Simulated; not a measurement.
# Dielectric response of CdS (10-10) films

How well do thin wurtzite CdS (10-10) films screen a perpendicular field?

Program: an electronic-structure code. Level of theory: plane-wave DFT, PBE, built-in PAW, in the first sound run; inputs show where later runs differ. Results are calculated unless marked as measured.

Most raw output is cut from this account.

### 1. Set-up

The cell holds 12 atoms: 6 Cd and 6 S. Cell: a = 4.140 Å, b = 6.720 Å, c = 26.366 Å, α = 90.0°, β = 90.0°, γ = 90.0°. It derives from CdS (wurtzite CdS). Vacuum lies along c.

### 2. Relaxation, 12 atoms, units 3

The structure is relaxed first, because levels and dipoles at a surface follow the positions of the outer atoms.

The input, input.yaml:

```yaml
crystal:
  lattice:
    - [4.14, 0.0, 0.0]
    - [0.0, 6.72, 0.0]
    - [0.0, 0.0, 26.3658054006]
  atoms:
    - { symbol: Cd, position: [0.0, 0.0, 0.3413512261] }
    - { symbol: S, position: [0.0, 0.377, 0.3413512261] }
    - { symbol: Cd, position: [0.5, 0.5, 0.3866794472] }
    - { symbol: S, position: [0.5, 0.877, 0.3866794472] }
    - { symbol: Cd, position: [0.5, 0.0, 0.4773358894] }
    - { symbol: S, position: [0.5, 0.377, 0.4773358894] }
    - { symbol: Cd, position: [0.0, 0.5, 0.5226641106] }
    - { symbol: S, position: [0.0, 0.877, 0.5226641106] }
    - { symbol: Cd, position: [0.0, 0.0, 0.6133205528] }
    - { symbol: S, position: [0.0, 0.377, 0.6133205528] }
    - { symbol: Cd, position: [0.5, 0.5, 0.6586487739] }
    - { symbol: S, position: [0.5, 0.877, 0.6586487739] }
kpoints:
  mp_grid: { grid: [6, 4, 1] }
hamiltonian:
  xc: pbe
scf:
  occupations: { method: fixed }
  convergence: { dr2_threshold: 1.0e-09 }
efield:
  axis: 3
  dipole_correction: true
  ramp_position: 0.97
  ramp_width: 0.06
relax:
  f_tol: 0.003
  max_steps: 100
output:
  write_potential: true
  write_density: true
  volumetric_format: npy
```

Launch:

```console
$ dft run input.yaml --threads 8 --pin off --max-ram 12288MiB --backend cpu --events-out ev --progress --plain --runs-dir out
```

Run time: 59 s. Hardware: 8 threads of Arm Neoverse V2, shared host; peak memory 2.8 GiB.

Relaxation path:

| step | energy less that of the first step (eV) | largest force component (eV/Å) |
| --- | --- | --- |
| 1 | 0.0000 | 0.8416 |
| 2 | -0.5740 | 0.4248 |
| 3 | -0.7824 | 0.1512 |
| 4 | -0.8371 | 0.0857 |
| 5 | -0.8458 | 0.1000 |
| 6 | -0.8489 | 0.0235 |
| 7 | -0.8491 | 0.0016 |

Forces are held to the 2 operations that the run works with; a distortion that breaks them can't arise in this run.

The atoms that moved most (Å):

```csv
atom,dx,dy,dz,length
Cd11,0.000,0.303,-0.472,0.561
Cd1,0.000,0.303,0.472,0.561
S12,0.000,0.041,0.380,0.382
S2,0.000,0.041,-0.380,0.382
Cd3,0.000,-0.112,-0.294,0.315
Cd9,0.000,-0.112,0.294,0.315
S8,0.000,-0.072,0.167,0.182
S6,0.000,-0.072,-0.167,0.182
```

This step gave:

```yaml
gap_on_the_k_mesh: 1.449 eV
dipole_along_the_normal: -4.04e-7 e·Å
ionisation_energy_upper_face: 5.912 eV
electron_affinity_upper_face: 4.463 eV
```

Running mean over 3.585 Å of the planar mean; the ramp of the sawtooth is left out. Electron's electrostatic potential energy less the highest filled level against z:

```
z (Å)  electron's electrostatic potential energy less the highest filled level (eV)
  3.5                                                                          5.91
  4.0                                                                          5.91
  4.5                                                                          5.91
  5.0                                                                          5.90
  5.5                                                                          5.88
  6.0                                                                          5.77
  6.5                                                                          5.33
  7.0                                                                          4.48
  7.5                                                                          3.26
  8.0                                                                          1.79
  8.5                                                                         0.244
  9.0                                                                        -0.806
  9.5                                                                         -1.19
 10.0                                                                         -1.24
 10.5                                                                         -1.36
 11.0                                                                         -1.48
 11.5                                                                         -1.42
 12.0                                                                         -1.21
 12.5                                                                         -1.19
 13.0                                                                         -1.30
 13.5                                                                         -1.28
 14.0                                                                         -1.17
 14.5                                                                         -1.25
 15.0                                                                         -1.47
 15.5                                                                         -1.46
 16.0                                                                         -1.32
 16.5                                                                         -1.24
 17.0                                                                         -1.14
 17.5                                                                        -0.590
 18.0                                                                         0.631
 18.5                                                                          2.21
 19.0                                                                          3.61
 19.5                                                                          4.75
 20.0                                                                          5.49
 20.5                                                                          5.82
 21.0                                                                          5.89
 21.5                                                                          5.91
 22.0                                                                          5.91
 22.5                                                                          5.91
 23.0                                                                          5.91
```

The relaxation took 7 steps and lowered the energy by 0.85 eV; the largest force on the free atoms ends at 0.0016 eV/Å.

The gap is 1.45 eV, with the valence edge 5.91 eV and the conduction edge 4.46 eV under the upper vacuum level.

### 3. Single point on the relaxed film, 12 atoms, units 3

The film was relaxed beforehand; a single point on the relaxed positions gives its levels and potential.

The input, input.yaml:

```yaml
crystal:
  lattice:
    - [4.14, 0.0, 0.0]
    - [0.0, 6.72, 0.0]
    - [0.0, 0.0, 26.3658054006]
  atoms:
    - { symbol: Cd, position: [0.0, 0.0450367026, 0.359261742] }
    - { symbol: S, position: [0.0, 0.3831172383, 0.3269438477] }
    - { symbol: Cd, position: [0.5, 0.4833259363, 0.3755321226] }
    - { symbol: S, position: [0.5, 0.8665987412, 0.3882895866] }
    - { symbol: Cd, position: [0.5, -0.0133207096, 0.4821927906] }
    - { symbol: S, position: [0.5, 0.3662420495, 0.4710060104] }
    - { symbol: Cd, position: [0.0, 0.4866792976, 0.5178072068] }
    - { symbol: S, position: [0.0, 0.866242062, 0.5289939917] }
    - { symbol: Cd, position: [0.0, -0.0166740497, 0.6244678779] }
    - { symbol: S, position: [0.0, 0.3665987538, 0.6117104151] }
    - { symbol: Cd, position: [0.5, 0.5450367253, 0.6407382538] }
    - { symbol: S, position: [0.5, 0.8831172526, 0.6730561547] }
kpoints:
  mp_grid: { grid: [6, 4, 1] }
hamiltonian:
  xc: pbe
scf:
  occupations: { method: fixed }
  convergence: { dr2_threshold: 1.0e-09 }
efield:
  axis: 3
  dipole_correction: true
  ramp_position: 0.97
  ramp_width: 0.06
output:
  eigenvalues: true
  write_potential: true
  write_density: true
  volumetric_format: npy
```

The job ended after 14 s (8 threads; peak memory 2.8 GiB).

This step gave:

- dipole along the normal: 2.56e-5 e·Å

Running mean over 3.585 Å of the planar mean; the ramp of the sawtooth is left out. The electron's electrostatic potential energy less the highest filled level by z:

z (Å), electron's electrostatic potential energy less the highest filled level (eV) and a bar from the least value:
```
      3.5       5.91 ##############################
      4.0       5.91 ##############################
      4.5       5.91 ##############################
      5.0       5.90 ##############################
      5.5       5.88 ##############################
      6.0       5.77 #############################
      6.5       5.33 ############################
      7.0       4.48 ########################
      7.5       3.26 ###################
      8.0       1.79 #############
      8.5       0.24 #######
      9.0      -0.81 ###
      9.5      -1.19 #
     10.0      -1.24 #
     10.5      -1.36 
     11.0      -1.48 
     11.5      -1.42 
     12.0      -1.21 #
     12.5      -1.19 #
     13.0      -1.30 #
     13.5      -1.28 #
     14.0      -1.17 #
     14.5      -1.25 #
     15.0      -1.47 
     15.5      -1.46 
     16.0      -1.32 #
     16.5      -1.24 #
     17.0      -1.14 #
     17.5      -0.59 ####
     18.0       0.63 #########
     18.5       2.21 ###############
     19.0       3.61 #####################
     19.5       4.75 #########################
     20.0       5.49 ############################
     20.5       5.82 ##############################
     21.0       5.89 ##############################
     21.5       5.91 ##############################
     22.0       5.91 ##############################
     22.5       5.91 ##############################
     23.0       5.91 ##############################
```

The gap is 1.45 eV, with the valence edge 5.91 eV and the conduction edge 4.46 eV under the upper vacuum level.

### 4. Single point, 12 atoms, units 3, field 0.1 V/Å

A sawtooth potential applies the field, turning back in the middle of the vacuum. With the dipole correction the typed value is the field outside the slab. The induced dipole is small, so the SCF threshold is tight.

Changes to input.yaml since step 3:

```diff
@@ -24,3 +24,3 @@
   occupations: { method: fixed }
-  convergence: { dr2_threshold: 1.0e-09 }
+  convergence: { dr2_threshold: 1.0e-10 }
 efield:
@@ -30,4 +30,4 @@
   ramp_width: 0.06
+  amplitude: 0.1
 output:
-  eigenvalues: true
   write_potential: true
```

Wall time 16 s (8 threads); peak memory 2.8 GiB; 2.1 min of CPU time.

This step gave:

- gap on the k-mesh: 1.425 eV
- dipole along the normal: 0.1418 e·Å

The dipole is 0.142 e·Å, and the gap on the mesh 1.425 eV.

### 5. Single point, 12 atoms, units 3, field -0.1 V/Å

Changes to input.yaml since step 4:

```diff
@@ -30,3 +30,3 @@
   ramp_width: 0.06
-  amplitude: 0.1
+  amplitude: -0.1
 output:
```

Wall time 15 s (8 threads); peak memory 2.8 GiB.

The dipole is -0.142 e·Å, and the gap on the mesh 1.425 eV.

### 6. Response with the atoms held, 12 atoms, units 3

This step: plane-wave DFT, PBE, built-in PAW; response to a field along the normal, atoms held.

The two fields give this film's response with the atoms held: the electronic part.

Numbers from this step:

```
equivalent conductor thickness p/(ε₀AE) : 9.221 Å
distance between the outer atoms        : 9.126 Å
thickness                               : 10.76 Å
inner field over outer field            : 0.1645
local ε in the middle                   : 6.080
```

Local field over the applied field, running mean. From the potentials at -0.1 and 0.1 V/Å; running mean over 3.585 Å, taken twice. Local field over applied field against z:

```
z (Å)  local field over applied field
  4.0                           0.927
  4.5                           0.981
  5.0                           0.959
  5.5                           0.923
  6.0                           0.871
  6.5                           0.800
  7.0                           0.714
  7.5                           0.618
  8.0                           0.519
  8.5                           0.424
  9.0                           0.341
  9.5                           0.274
 10.0                           0.226
 10.5                           0.194
 11.0                           0.176
 11.5                           0.167
 12.0                           0.164
 12.5                           0.164
 13.0                           0.164
 13.5                           0.164
 14.0                           0.164
 14.5                           0.164
 15.0                           0.169
 15.5                           0.180
 16.0                           0.201
 16.5                           0.237
 17.0                           0.290
 17.5                           0.362
 18.0                           0.449
 18.5                           0.545
 19.0                           0.645
 19.5                           0.739
 20.0                           0.821
 20.5                           0.887
 21.0                           0.934
 21.5                           0.966
 22.0                           0.982
```

Electrons, planar mean, per unit field. The induced electron density by z:

```
z (Å)  induced electron density (e/Å³ per V/Å)
  4.0                                   2.2e-6
  4.5                                   7.3e-6
  5.0                                   2.3e-5
  5.5                                   7.0e-5
  6.0                                   2.0e-4
  6.5                                   5.3e-4
  7.0                                  0.00126
  7.5                                  0.00231
  8.0                                  0.00243
  8.5                                  0.00174
  9.0                                  0.00167
  9.5                                   4.3e-4
 10.0                                 -0.00123
 10.5                                  -1.0e-3
 11.0                                  -1.3e-4
 11.5                                   1.3e-4
 12.0                                   5.1e-4
 12.5                                  0.00109
 13.0                                   4.6e-4
 13.5                                  -7.9e-4
 14.0                                  -9.7e-4
 14.5                                  -3.4e-4
 15.0                                  -7.3e-5
 15.5                                   2.8e-4
 16.0                                  0.00121
 16.5                                   9.4e-4
 17.0                                  -9.0e-4
 17.5                                 -0.00177
 18.0                                 -0.00184
 18.5                                 -0.00257
 19.0                                 -0.00205
 19.5                                 -0.00101
 20.0                                  -4.1e-4
 20.5                                  -1.5e-4
 21.0                                  -5.2e-5
 21.5                                  -1.7e-5
 22.0                                  -5.3e-6
```

By hand: between -0.1 and 0.1 V/Å the dipole changes by 0.2835 e·Å, a slope of 1.418 e·Å²/V. A perfect conductor of thickness t has p = ε₀AEt, so t = 180.95 × 1.418 / 27.821 = 9.22 Å (e/ε₀ = 180.95 V·Å, A in Å²).

The induced dipole is that of a conductor 9.22 Å thick.

### 7. Field on, atoms free, 12 atoms, field 0.05 V/Å

This step: plane-wave DFT, PBE, built-in PAW.

Now the atoms may follow the field. A weak field makes forces of meV/Å to tens of meV/Å, so the force tolerance is set well below the usual one.

Changes to input.yaml since step 5:

```diff
@@ -30,3 +30,6 @@
   ramp_width: 0.06
-  amplitude: -0.1
+  amplitude: 0.05
+relax:
+  f_tol: 0.0006
+  max_steps: 70
 output:
```

Wall time 34 s (8 threads); peak memory 2.8 GiB; 4.5 min of CPU time.

Hardly anything moved in the relaxation; the energy changed by under 0.2 meV an atom.

Numbers from this step:

* gap on the k-mesh: 1.447 eV
* dipole along the normal: 0.07640 e·Å

The relaxation took 4 steps and lowered the energy by 1.4e-4 eV; the largest force on the free atoms ends at 2.2e-4 eV/Å.

The dipole is 0.0764 e·Å, and the gap on the mesh 1.447 eV.

### 8. Relaxing in the field, 12 atoms, field -0.05 V/Å

The opposite sign, again from the field-free geometry; the difference of the two cancels what relaxes without a field.

Changes to input.yaml since step 7:

```diff
@@ -30,3 +30,3 @@
   ramp_width: 0.06
-  amplitude: 0.05
+  amplitude: -0.05
 relax:
```

Wall time 33 s (8 threads); peak memory 2.8 GiB; 4.3 min of CPU time.

No atom moved by 0.005 Å in the relaxation.

The relaxation took 4 steps and lowered the energy by 1.4e-4 eV; the largest force on the free atoms ends at 2.2e-4 eV/Å.

The dipole is -0.0764 e·Å, and the gap on the mesh 1.447 eV.

### 9. Response with the atoms relaxed, 12 atoms, units 3

This step: plane-wave DFT, PBE, built-in PAW; response to a field along the normal, atoms relaxed.

The two relaxed runs give the static response.

This step gave:

- equivalent conductor thickness p/(ε₀AE): 9.938 Å
- inner field over outer field: 0.1108
- local ε in the middle: 9.027

Local field over the applied field, running mean. From the potentials at -0.05 and 0.05 V/Å; running mean over 3.585 Å, taken twice. The local field over applied field by z:

```
z (Å)  local field over applied field
  4.0                           0.928
  4.5                           0.975
  5.0                           0.955
  5.5                           0.930
  6.0                           0.882
  6.5                           0.797
  7.0                           0.695
  7.5                           0.592
  8.0                           0.490
  8.5                           0.382
  9.0                           0.270
  9.5                           0.181
 10.0                           0.138
 10.5                           0.121
 11.0                           0.106
 11.5                          0.0981
 12.0                           0.101
 12.5                           0.116
 13.0                           0.129
 13.5                           0.127
 14.0                           0.111
 14.5                          0.0987
 15.0                          0.0995
 15.5                           0.110
 16.0                           0.125
 16.5                           0.147
 17.0                           0.199
 17.5                           0.299
 18.0                           0.413
 18.5                           0.517
 19.0                           0.620
 19.5                           0.723
 20.0                           0.822
 20.5                           0.899
 21.0                           0.938
 21.5                           0.961
 22.0                           0.978
```

The induced dipole is that of a conductor 9.94 Å thick.

[end of part 1 of 3]

[Logs are printed without paths, hosts, clocks, repeated set-up lines and the standing remarks that a program may print on its own settings, such as how far it seeks lower states.]

[Hosts, paths, dates, database ids (printed as entryN), source tags and the programs' standing remarks are cut or masked in the printed files.]

[Maps of the electrostatic potential energy from the program leave out the sawtooth potential of an applied field or a dipole correction, so their vacuum need not be flat; planar profiles and work functions include it.]
